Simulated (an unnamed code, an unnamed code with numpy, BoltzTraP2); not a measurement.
# Strain and the band edges of BeP2C (invented, chalcopyrite type), part 2 of 2

What does a small strain do to the gap and valleys of BeP2C (invented, chalcopyrite type)? The cell was relaxed beforehand at this level; its volume lies 3.4 % over that of the starting entry.

unnamed code; DFT PBEsol, scalar-relativistic, plane waves, PAW.

So far. Step 5 (Strained cell: uniform, -0.5 %): The pressure is 2.18 GPa.

## Step 8: Strained cell: along z, +0.5 %

A stretch along z gives the potentials and stresses for that axis.

The cell differs from the one that the last finished run ended in (a 5.523 → 5.546 Å, b 5.523 → 5.546 Å, c 5.523 → 5.546 Å, β 130.3 → 130.5°).

input.yaml reads:

```yaml
crystal:
  lattice:
    - [-2.3217295473, 2.3217295473, 4.4698644502]
    - [2.3217295473, -2.3217295473, 4.4698644502]
    - [2.3217295473, 2.3217295473, -4.4698644502]
  atoms:
    - { symbol: Be, position: [0.0, 0.0, 0.0] }
    - { symbol: Be, position: [0.75, 0.25, 0.5] }
    - { symbol: C, position: [0.5, 0.5, 0.0] }
    - { symbol: C, position: [0.25, 0.75, 0.5] }
    - { symbol: P, position: [0.375, 0.8402416678, 0.9652416678] }
    - { symbol: P, position: [0.875, 0.4097583322, 0.0347583322] }
    - { symbol: P, position: [0.1597583322, 0.125, 0.5347583322] }
    - { symbol: P, position: [0.5902416678, 0.625, 0.4652416678] }
kpoints:
  mp_grid: { grid: [6, 6, 6] }
hamiltonian:
  xc: pbesol
scf:
  occupations: { method: gaussian, width: 0.01 }
  n_extra_bands: 9
output:
  forces: true
  stress: true
  eigenvalues: true
  eigenstates:
    kpoints:
      - [-0.468197274, -0.468197274, 0.468197274]
      - [0.0, 0.0, 0.0]
      - [-0.016568477, 0.008560512, 0.016568477]
      - [0.008560512, -0.016568477, -0.008560512]
      - [-0.016568477, 0.008560512, -0.008560512]
      - [0.008560512, -0.016568477, 0.016568477]
  write_potential: true
  volumetric_format: npy
relax:
  adjacent_minimum: "off"
  f_tol: 0.002
  max_steps: 30
```

Run with:

```sh
$ dft run input.yaml --threads 4 --pin off --max-ram 9216MiB --backend cpu --events-out ev --progress --plain --runs-dir out
```

Numbers of over 12 decimals in the logs are rounded to 6 here.

The log of the run:

```text
[...]
Crystal: 8 atoms, lattice volume = 96.378 Å³
Basis set: ecut = 420 eV, 1895 PW (Γ), exchange–correlation on 80×80×80 points (8 copies of the dense FFT grid, shifted against one another)
Bands: 25, of which v1, the nominal top of the filled ones, is band 16 counted from 1 (15 counted from 0)
Symmetry: 8 space group operations
[...]
atoms:
    - { symbol: Be, position: [0.0, 0.0, 0.0] }
    - { symbol: Be, position: [0.750000, 0.25, 0.5] }
    - { symbol: C, position: [0.500000, 0.500000, 0.0] }
    - { symbol: C, position: [0.25, 0.750000, 0.5] }
    - { symbol: P, position: [0.375, 0.840242, 0.965242] }
    - { symbol: P, position: [0.875, 0.409758, 0.034758] }
    - { symbol: P, position: [0.159758, 0.125000, 0.5347583322] }
    - { symbol: P, position: [0.5902416678, 0.625, 0.4652416678] }
[key lines of the parts left out:]
SCF converged after 6 iterations
Free energy (F): -3634.045388 eV
Fermi energy:    8.975705 eV
P = ⅓ Tr σ = -0.7036 GPa (-7.036 kbar)
```

Run time: 4.5 s. Hardware: 4 threads of Intel Xeon Platinum 8259CL at 2.50GHz (Skylake/Cascade Lake), shared host; peak memory 0.48 GiB.

From the run's Fermi level; bands 1 to 16 are filled. Levels at the listed points:

```
     k1       k2       k3  band 14 (eV)  band 15 (eV)  band 16 (eV)  band 17 (eV)  band 18 (eV)  band 19 (eV)
-0.4682  -0.4682   0.4682        -2.806        -1.768        -1.768         0.572        0.6692         1.624
      0        0        0       -0.6367       -0.5976       -0.5976        0.7535         1.552         2.842
-0.0166   0.0086   0.0166       -0.6592       -0.6107       -0.5971        0.7698         1.567         2.833
 0.0086  -0.0166  -0.0086       -0.6592       -0.6107       -0.5971        0.7698         1.567         2.833
-0.0166   0.0086  -0.0086       -0.6592       -0.6107       -0.5971        0.7698         1.567         2.833
 0.0086  -0.0166   0.0166       -0.6592       -0.6107       -0.5971        0.7698         1.567         2.833
```

## Step 9: Strained cell: along z, -0.5 %

The opposite sign, so that central differences cancel the even orders.

The cell differs from the one that the last finished run ended in (a 5.546 → 5.510 Å, b 5.546 → 5.510 Å, c 5.546 → 5.510 Å, α 130.5 → 130.2°, β 130.5 → 130.2°, γ 72.6 → 73.1°).

input.yaml, as its differences from that of step 8:

```diff
@@ -2,5 +2,5 @@
   lattice:
-    - [-2.3217295473, 2.3217295473, 4.4698644502]
-    - [2.3217295473, -2.3217295473, 4.4698644502]
-    - [2.3217295473, 2.3217295473, -4.4698644502]
+    - [-2.3217295473, 2.3217295473, 4.425388187]
+    - [2.3217295473, -2.3217295473, 4.425388187]
+    - [2.3217295473, 2.3217295473, -4.425388187]
   atoms:
```

The log of the run:

```text
[...]
Crystal: 8 atoms, lattice volume = 95.419 Å³
Basis set: ecut = 420 eV, 1895 PW (Γ), exchange–correlation on 80×80×80 points (8 copies of the dense FFT grid, shifted against one another)
Bands: 25, of which v1, the nominal top of the filled ones, is band 16 counted from 1 (15 counted from 0)
Symmetry: 8 space group operations
[...]
atoms:
    - { symbol: Be, position: [0.0, 0.0, 0.0] }
    - { symbol: Be, position: [0.75, 0.250000, 0.5] }
    - { symbol: C, position: [0.5, 0.5, 0.0] }
    - { symbol: C, position: [0.250000, 0.75, 0.5] }
    - { symbol: P, position: [0.375000, 0.840242, 0.965242] }
    - { symbol: P, position: [0.875000, 0.409758, 0.034758] }
    - { symbol: P, position: [0.1597583322, 0.125000, 0.5347583322] }
    - { symbol: P, position: [0.5902416678, 0.625, 0.4652416678] }
[key lines of the parts left out:]
SCF converged after 6 iterations
Free energy (F): -3634.045324 eV
Fermi energy:    9.101694 eV
P = ⅓ Tr σ = 0.7249 GPa (7.249 kbar)
```

Elapsed: 4.3 s, on 4 threads; peak memory 0.47 GiB.

From the run's Fermi level; bands 1 to 16 are filled. Levels at the listed points:

```
     k1       k2       k3  band 14 (eV)  band 15 (eV)  band 16 (eV)  band 17 (eV)  band 18 (eV)  band 19 (eV)
-0.4682  -0.4682   0.4682        -2.766        -1.794        -1.794        0.5641        0.6576         1.665
      0        0        0       -0.6233       -0.6233       -0.5873        0.6744         1.487         2.902
-0.0166   0.0086   0.0166       -0.6451       -0.6361       -0.5876        0.6909         1.502         2.893
 0.0086  -0.0166  -0.0086       -0.6451       -0.6361       -0.5876        0.6909         1.502         2.893
-0.0166   0.0086  -0.0086       -0.6451       -0.6361       -0.5876        0.6909         1.502         2.893
 0.0086  -0.0166   0.0166       -0.6451       -0.6361       -0.5876        0.6909         1.502         2.893
```

## Step 10: Deformation potentials

Levels of different cells share no zero. Differences between bands need none; single edges are taken against the potential at the nuclei.

This step: DFT PBEsol, scalar-relativistic, plane waves, PAW (unnamed code with numpy post-processing).

Numbers from this step:

```yaml
modulus_for_uniform_scaling_voigt: 140.5 GPa
conduction_volume_potential: 2.804 eV, from the electrostatic potential at the nuclei
valence_volume_potential: 1.809 eV, from the electrostatic potential at the nuclei
longitudinal_constants: 256, 256, 258.6 GPa, along x, y and z of the run's Cartesian frame, ions relaxed
bulk_modulus: 140.4 GPa
volume_deformation_potential_of_the_gap: 0.995 eV, dE_gap/dlnV
pressure_coefficient_of_the_gap: -7.1 meV/GPa
```

Central differences at +-0.005; hydro per unit volume strain; mean over a degenerate set; potential at the nuclei: smooth potential under a Gaussian of 0.2 Å, mean over atoms; neither reference gives absolute potentials; axial rows are left out, since a level close to the edge can cross it under strain. Deformation, by row:

```
strain        band              point  kx (Å⁻¹)  ky (Å⁻¹)  kz (Å⁻¹)  dE/d(strain), from the electrostatic potential at the nuclei (eV)  the same from the deepest semicore band (eV)  lowest branch less the mean (eV)  highest branch less the mean (eV)
 hydro  conduction           Γ-M 0.94         0         0    -0.661                                                              2.804                                             -                                 -                                  -
 hydro  conduction                  Γ         0         0         0                                                              2.319                                             -                                 -                                  -
 hydro     valence  (-0.01,0.02,0.01)     0.034         0    -0.006                                                              1.809                                             -                                 -                                  -
```

One per cent more volume, by uniform scaling, moves the gap of 1.17 eV by +10 meV.

## Step 11: Outcome

```yaml
modulus_for_uniform_scaling_voigt: 140.5 GPa
conduction_volume_potential: 2.804 eV, from the electrostatic potential at the nuclei
valence_volume_potential: 1.809 eV, from the electrostatic potential at the nuclei
longitudinal_constants: 256, 256, 258.6 GPa, along x, y and z of the run's Cartesian frame, ions relaxed
bulk_modulus: 140.4 GPa
volume_deformation_potential_of_the_gap: 0.995 eV, dE_gap/dlnV
pressure_coefficient_of_the_gap: -7.1 meV/GPa
```

In words: The gap changes by 0.99 eV per unit of uniform volume strain, and by -7 meV per GPa of hydrostatic pressure. Uniform shrinking of the cell narrows the gap. Differences between bands need no reference. Shifts of a single edge depend on the reference, and the one used here is not absolute. The structure was built on a prototype and is not known to exist; its stability against other structures was not tested.

[Launcher and loader lines and one remark on files are left out of these logs.]

[Logs are printed without paths, hosts, clocks, repeated set-up lines and the standing remarks that a program may print on its own settings, such as how far it seeks lower states.]

[Hosts, paths, dates, database ids (printed as entryN), source tags and the programs' standing remarks are cut or masked in the printed files.]
